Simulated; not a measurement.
# ZrPbO3 (model cell, started as cubic perovskite with Zr in the octahedra): following an unstable mode, part 2 of 3

Aim: this structure of ZrPbO3 (model cell, started as cubic perovskite with Zr in the octahedra) is to be tested for unstable modes, and one is followed downhill.

DFT PBEsol, scalar-relativistic, plane waves, PAW; PAW set soft_1.

So far, highest frequency on the path or at a solved wavevector (cm⁻¹): step 2 (response at finite wavevector) 834. Also lowest frequency on the path (cm⁻¹): step 2 -182.

### 6. Relaxation from the frozen mode

Starting from the lowest point found, all atoms and the cell are let go, so that strain and other modes of the same symmetry can join in.

Input file input.yaml:

```yaml
crystal:
  lattice:
    - [4.1411122054, 4.1411122054, 0.0]
    - [4.1411122054, 0.0, 4.1411122054]
    - [4.1411122054, 0.0, -4.1411122054]
  atoms:
    - { symbol: Pb, position: [0.0, 0.0, 0.0] }
    - { symbol: Pb, position: [0.0, 0.5, 0.5] }
    - { symbol: Zr, position: [0.5, 0.25, 0.75] }
    - { symbol: Zr, position: [0.5, 0.75, 0.25] }
    - { symbol: O, position: [0.5768387901, -0.0768387901, -0.0768387901] }
    - { symbol: O, position: [0.4231612099, 0.5768387901, 0.5768387901] }
    - { symbol: O, position: [0.0, 0.4615806049, 0.0384193951] }
    - { symbol: O, position: [0.0, 0.0384193951, 0.4615806049] }
    - { symbol: O, position: [0.5, 0.0384193951, 0.4615806049] }
    - { symbol: O, position: [0.5, 0.4615806049, 0.0384193951] }
kpoints:
  mp_grid: { grid: [8, 8, 8] }
hamiltonian:
  xc: pbesol
  pseudopotentials: { kind: paw, paw: { folder: soft_1 }, xc_functional: pbe }
scf:
  occupations: { method: fixed }
output:
  forces: true
  stress: true
  eigenvalues: true
relax:
  adjacent_minimum: "off"
  f_tol: 0.002
  max_steps: 120
  cell: { stress_tol: 0.03 }
```

The run is started by

```bash
dft run input.yaml --threads 8 --pin off --max-ram 16384MiB --backend cpu --events-out ev --progress --plain --runs-dir out
```

Numbers of over 12 decimals in the logs are rounded to 6 here.

Log:

```text
[...]
Crystal: 10 atoms, lattice volume = 142.030 Å³
Basis set: ecut = 420 eV, 2733 PW (Γ), exchange–correlation on 80×80×80 points (8 copies of the dense FFT grid, shifted against one another)
Bands: 54, of which v1, the nominal top of the filled ones, is band 44 counted from 1 (43 counted from 0)
Symmetry: 8 space group operations
[...]
k-points: 95 of 512
[...]
SCF iter   1: F=—  HF=-35148.503542 eV  |F-HF|=—  |Δ(HF+E_count)|=         —  Δρ=5.10e-2  dr2=6.20e0  ethr=3.10e-3  ⟨swp⟩=4.9  Hψ=16646  notcnv=0  defer=688
[...]
SCF iter   9: F=-35146.528732 eV  HF=-35146.528732 eV  |F-HF|=9.82e-10  |Δ(HF+E_count)|=   2.31e-7  Δρ=3.09e-6  dr2=1.81e-8  ethr=1.14e-10  ⟨swp⟩=12.4  Hψ=29028  notcnv=0
SCF 1 converged in 9 iterations: F = -35146.528732 eV  dr2 = 1.81e-8
[...]
relax step   1: F+E_penalty+E_count = -35146.52873151 eV  Δ(F+E_penalty+E_count) = +0.000e0 eV  max|allowed force component| = 2.023e-1 eV/Å  Δτ_max = 0.0000 Å  P = -2.607 GPa  Ω = 142.030 Å³  (9 SCF iters, dr2 threshold 1.00e-7 eV, accepted)
Crystal: 10 atoms, lattice volume = 137.801 Å³
Basis set: ecut = 420 eV, 2725 PW (Γ), exchange–correlation on 80×80×80 points (8 copies of the dense FFT grid, shifted against one another)
[...]
iter 1 solved again at ethr=3.40e-5 eV; its pass at ethr=3.10e-3 eV (dr2=2.99e-2 eV) is discarded
[...]
SCF iter   7: F=-35146.571472 eV  HF=-35146.571472 eV  |F-HF|=2.93e-8  |Δ(HF+E_count)|=   8.60e-7  Δρ=9.97e-6  dr2=1.69e-7  ethr=1.14e-9  ⟨swp⟩=14.1  Hψ=31388  notcnv=0
SCF 2 converged in 7 iterations: F = -35146.571472 eV  dr2 = 1.69e-7
relax step   2: F+E_penalty+E_count = -35146.57147177 eV  Δ(F+E_penalty+E_count) = -4.274e-2 eV  max|allowed force component| = 2.240e-1 eV/Å  Δτ_max = 0.1022 Å  P = +2.284 GPa  Ω = 137.801 Å³  energy of the carried Pulay correction = +8.765e-3 eV  (7 SCF iters, dr2 threshold 1.00e-6 eV, accepted)
Crystal: 10 atoms, lattice volume = 138.823 Å³
[...]
SCF iter   6: F=-35146.599560 eV  HF=-35146.599560 eV  |F-HF|=3.48e-8  |Δ(HF+E_count)|=   1.15e-6  Δρ=1.27e-5  dr2=1.97e-7  ethr=1.14e-9  ⟨swp⟩=12.1  Hψ=34260  notcnv=0
SCF 3 converged in 6 iterations: F = -35146.599560 eV  dr2 = 1.97e-7
relax step   3: F+E_penalty+E_count = -35146.59956044 eV  Δ(F+E_penalty+E_count) = -2.809e-2 eV  max|allowed force component| = 7.568e-2 eV/Å  Δτ_max = 0.0371 Å  P = +0.865 GPa  Ω = 138.823 Å³  energy of the carried Pulay correction = +6.623e-3 eV  (6 SCF iters, dr2 threshold 1.00e-6 eV, accepted)
[...]
relax step   4: F+E_penalty+E_count = -35146.60749292 eV  Δ(F+E_penalty+E_count) = -7.932e-3 eV  max|allowed force component| = 3.400e-2 eV/Å  Δτ_max = 0.0489 Å  P = -0.653 GPa  Ω = 140.002 Å³  energy of the carried Pulay correction = +4.170e-3 eV  (7 SCF iters, dr2 threshold 1.00e-6 eV, accepted)
[...]
relax step   5: F+E_penalty+E_count = -35146.61037277 eV  Δ(F+E_penalty+E_count) = -2.880e-3 eV  max|allowed force component| = 2.110e-2 eV/Å  Δτ_max = 0.0117 Å  P = +0.298 GPa  Ω = 139.313 Å³  energy of the carried Pulay correction = +5.602e-3 eV  (6 SCF iters, dr2 threshold 1.00e-6 eV, accepted)
[...]
relax step   6: F+E_penalty+E_count = -35146.61083579 eV  Δ(F+E_penalty+E_count) = -4.630e-4 eV  max|allowed force component| = 1.866e-3 eV/Å  Δτ_max = 0.0028 Å  P = -0.015 GPa  Ω = 139.545 Å³  energy of the carried Pulay correction = +5.119e-3 eV  (5 SCF iters, dr2 threshold 1.00e-6 eV, accepted)
[...]
relax step   7: F+E_penalty+E_count = -35146.61086850 eV  Δ(F+E_penalty+E_count) = -3.271e-5 eV  max|allowed force component| = 1.393e-4 eV/Å  Δτ_max = 0.0004 Å  P = +0.000 GPa  Ω = 139.532 Å³  energy of the carried Pulay correction = +5.146e-3 eV  (5 SCF iters, dr2 threshold 5.19e-9 eV, accepted)
[...]
relax step   8: F+E_penalty+E_count = -35146.60659696 eV  Δ(F+E_penalty+E_count) = +4.272e-3 eV  max|allowed force component| = 2.533e-4 eV/Å  Δτ_max = 0.0000 Å  P = -0.064 GPa  Ω = 139.532 Å³  stress off target by 9.83e-2 GPa  SCF on the basis re-selected at this cell (its energy is not comparable with the rows above)  (7 SCF iters)
[...]
relax step   9: F+E_penalty+E_count = -35146.60672370 eV  Δ(F+E_penalty+E_count) = -1.267e-4 eV  max|allowed force component| = 2.416e-4 eV/Å  Δτ_max = 0.0002 Å  P = -0.002 GPa  Ω = 139.478 Å³  energy of the carried Pulay correction = +1.092e-4 eV  (4 SCF iters, dr2 threshold 2.41e-8 eV, accepted)
[...]
SCF iter   5: F=-35146.606611 eV  HF=-35146.606611 eV  |F-HF|=0.00e0  |Δ(HF+E_count)|=  7.28e-12  Δρ=1.52e-7  dr2=2.88e-11  ethr=1.00e-12  ⟨swp⟩=11.9  Hψ=27837  notcnv=0
SCF 10 converged in 5 iterations: F = -35146.606611 eV  dr2 = 2.88e-11
relax step  10: F+E_penalty+E_count = -35146.60661087 eV  Δ(F+E_penalty+E_count) = +1.128e-4 eV  max|allowed force component| = 2.297e-4 eV/Å  Δτ_max = 0.0000 Å  P = -0.003 GPa  Ω = 139.478 Å³  stress off target by 4.83e-3 GPa  SCF on the basis re-selected at this cell (its energy is not comparable with the rows above)  (5 SCF iters)
[...]
SCF converged after 5 iterations
Free energy (F): -35146.606611 eV
[...]
Internal energy: -35146.606611 eV  (E = F + TS)
E sigma→0 (E₀):  -35146.606611 eV
Fermi energy:    10.339590 eV
[...]
--- Forces (eV/Å), atoms counted from 1 ---
  atom   1  Pb    -0.00018199     0.00018199     0.00000000
  atom   2  Pb     0.00018199    -0.00018199     0.00000000
  atom   3  Zr     0.00000000     0.00000000     0.00000000
  atom   4  Zr     0.00000000     0.00000000     0.00000000
  atom   5  O     -0.00022972     0.00022972     0.00000000
  atom   6  O      0.00022972    -0.00022972     0.00000000
  atom   7  O      0.00000000    -0.00000000    -0.00020451
  atom   8  O      0.00000000     0.00000000     0.00020451
  atom   9  O      0.00000000     0.00000000     0.00020451
  atom  10  O     -0.00000000    -0.00000000    -0.00020451
  max |Σ_I F_I| component: 6.94e-18 eV/Å
--- Stress (GPa, compression-positive) ---
       -0.002074      -0.002588       0.000000
       -0.002588      -0.002074      -0.000000
        0.000000      -0.000000      -0.004826
  P = ⅓ Tr σ = -0.0030 GPa (-0.030 kbar)
--- Band table (eV; the first three rows and the last of 95) ---
  k-point 0: bands = [... 40 lower, 9.4714, 9.4875, 9.5558, 9.6988, 13.3829, 13.6297, 13.6613, 15.9659, ... 6 higher]
  k-point 1: bands = [... 40 lower, 9.4458, 9.4601, 9.4965, 9.8470, 13.5063, 13.7726, 13.7936, 15.7189, ... 6 higher]
  k-point 2: bands = [... 40 lower, 9.2501, 9.3661, 9.4639, 9.9324, 13.7781, 14.0711, 14.1411, 14.9686, ... 6 higher]
  k-point 94: bands = [... 40 lower, 9.0212, 9.0212, 9.7959, 9.7959, 14.1499, 14.1499, 14.3629, 14.3629, ... 6 higher]
--- Relaxed structure (8 steps of the walk, 8 accepted, 2 SCFs on fresh bases) ---
  F+E_penalty+E_count = -35146.60661087 eV   max|allowed force component| = 2.297e-4 eV/Å   (the final SCF, on the basis selected at the relaxed cell)
  cell:  # Å, volume = 139.4784 Å³
    - [4.119351, 4.119351, 0.0]
    - [4.135107, -0.015757, 4.078588]
    - [4.135107, -0.015757, -4.078588]
  atoms:
    - { symbol: Pb, position: [-0.017795, 0.017795, 0.017795] }
    - { symbol: Pb, position: [0.017795, 0.482205, 0.482205] }
    - { symbol: Zr, position: [0.5, 0.250000, 0.750000] }
    - { symbol: Zr, position: [0.5, 0.750000, 0.250000] }
    - { symbol: O, position: [0.577464, -0.077464, -0.077464] }
    - { symbol: O, position: [0.422536, 0.577464, 0.577464] }
    - { symbol: O, position: [-2.168404344971009e-19, 0.454041, 0.045959] }
    - { symbol: O, position: [-2.168404344971009e-19, 0.045959, 0.454041] }
    - { symbol: O, position: [0.5, 0.045959, 0.454041] }
    - { symbol: O, position: [0.5, 0.454041, 0.045959] }
```

The job ended after 52 s (8 threads of Arm Neoverse V2, shared host; peak memory 1 GiB; 6.7 min of CPU time).

Step by step:

| step | energy less that of the first step (eV) | largest force component (eV/Å) | pressure (GPa) | volume (Å³) |
| --- | --- | --- | --- | --- |
| 1 | 0.0000 | 0.2023 | -2.61 | 142.03 |
| 2 | -0.0427 | 0.2240 | 2.28 | 137.80 |
| 3 | -0.0708 | 0.0757 | 0.87 | 138.82 |
| 4 | -0.0788 | 0.0340 | -0.65 | 140.00 |
| 5 | -0.0816 | 0.0211 | 0.30 | 139.31 |
| 6 | -0.0821 | 0.0019 | -0.02 | 139.54 |
| 7 | -0.0821 | 0.0001 | 0.00 | 139.53 |
| 8* | -0.0779 | 0.0003 | -0.06 | 139.53 |
| 9 | -0.0780 | 0.0002 | 0.00 | 139.48 |
| 10* | -0.0779 | 0.0002 | 0.00 | 139.48 |

Relaxation steps marked * repeat the geometry before them on a plane-wave basis chosen anew for their cell, so energy and pressure can jump there.

The run keeps the 8 symmetry operations that it works with, so distortions that break them were not tested.

| conventional cell, symmetrised | before | after | change |
| --- | --- | --- | --- |
| a (Å) | 5.856 | 5.826 | -0.5 % |
| b (Å) | 8.282 | 8.157 | -1.5 % |
| c (Å) | 5.856 | 5.870 | +0.2 % |
| volume (Å³/atom) | 14.20 | 13.95 | -1.8 % |

The atoms that moved most (Å, as changes of fractional coordinates times the final cell):

| atom | dx | dy | dz | length |
| --- | --- | --- | --- | --- |
| Pb2 | -0.074 | 0.074 | 0.000 | 0.104 |
| Pb1 | 0.074 | -0.074 | 0.000 | 0.104 |
| O7 | 0.000 | 0.000 | -0.062 | 0.062 |
| O8 | 0.000 | 0.000 | 0.062 | 0.062 |
| O9 | 0.000 | 0.000 | 0.062 | 0.062 |
| O10 | 0.000 | 0.000 | -0.062 | 0.062 |

This step gave:

```yaml
pressure: -0.002991 GPa
gap_on_the_k_mesh: 2.052 eV
volume_per_atom: 13.95 Å³
```

The distorted start has space group Imma; the relaxation ends in Imma.

### 7. The new phase in its own primitive cell

The relaxed structure is symmetrised, reduced to its primitive cell and relaxed tightly, as its phonons need.

input.yaml, the sections that differ from step 6:

```yaml
crystal:
  lattice:
    - [-2.9128207747, 4.0785880004, 2.9351040505]
    - [2.9128207747, -4.0785880004, 2.9351040505]
    - [2.9128207747, 4.0785880004, -2.9351040505]
  atoms:
    - { symbol: Pb, position: [0.767794818, 0.017794818, 0.75] }
    - { symbol: Pb, position: [0.232205182, 0.982205182, 0.25] }
    - { symbol: Zr, position: [0.5, 0.5, 0.0] }
    - { symbol: Zr, position: [0.0, 0.5, 0.5] }
    - { symbol: O, position: [0.6725361005, 0.4225361005, 0.25] }
    - { symbol: O, position: [0.3274638995, 0.5774638995, 0.75] }
    - { symbol: O, position: [0.7959589949, 0.0, 0.2959589949] }
    - { symbol: O, position: [0.2040410051, 0.0, 0.7040410051] }
    - { symbol: O, position: [0.2040410051, 0.5, 0.2040410051] }
    - { symbol: O, position: [0.7959589949, 0.5, 0.7959589949] }
relax:
  adjacent_minimum: "off"
  f_tol: 0.001
  max_steps: 60
  cell: { stress_tol: 0.01 }
# kpoints, hamiltonian, scf, output: as in step 6
```

Log:

```text
[...]
Crystal: 10 atoms, lattice volume = 139.478 Å³
Basis set: ecut = 420 eV, 2725 PW (Γ), exchange–correlation on 80×80×80 points (8 copies of the dense FFT grid, shifted against one another)
Bands: 54, of which v1, the nominal top of the filled ones, is band 44 counted from 1 (43 counted from 0)
Symmetry: 8 space group operations
[...]
k-points: 95 of 512
[...]
- { symbol: Zr, position: [0.500000, 0.500000, 0.0] }
    - { symbol: Zr, position: [0.0, 0.5, 0.5] }
    - { symbol: O, position: [0.672536, 0.422536, 0.25] }
    - { symbol: O, position: [0.3274638995, 0.5774638995, 0.75] }
    - { symbol: O, position: [0.795959, 0.0, 0.295959] }
    - { symbol: O, position: [0.2040410051, 0.0, 0.7040410051] }
    - { symbol: O, position: [0.204041, 0.5, 0.204041] }
    - { symbol: O, position: [0.795959, 0.500000, 0.795959] }
[key lines of the parts left out:]
SCF converged after 7 iterations
Free energy (F): -35146.606611 eV
Fermi energy:    10.339589 eV
P = ⅓ Tr σ = -0.0030 GPa (-0.030 kbar)
```

It took 11 s on 8 threads; peak memory 0.97 GiB; 87 s of CPU time.

Little changed from the start: no atom moved by 0.005 Å and no cell edge by 0.1 %.

Numbers from this step:

```
pressure           : -0.002995 GPa
direct gap on mesh : 2.182 eV
```

The largest force component left is 0.32 meV/Å and the pressure is -0.003 GPa, within the tolerances set. The cell now holds 13.95 Å³/atom.

(Continued in part 3 of 3.)

[Logs are printed without paths, hosts, clocks, repeated set-up lines and the standing remarks that a program may print on its own settings, such as how far it seeks lower states.]

[Hosts, paths, dates, database ids (printed as entryN), source tags and the programs' standing remarks are cut or masked in the printed files.]
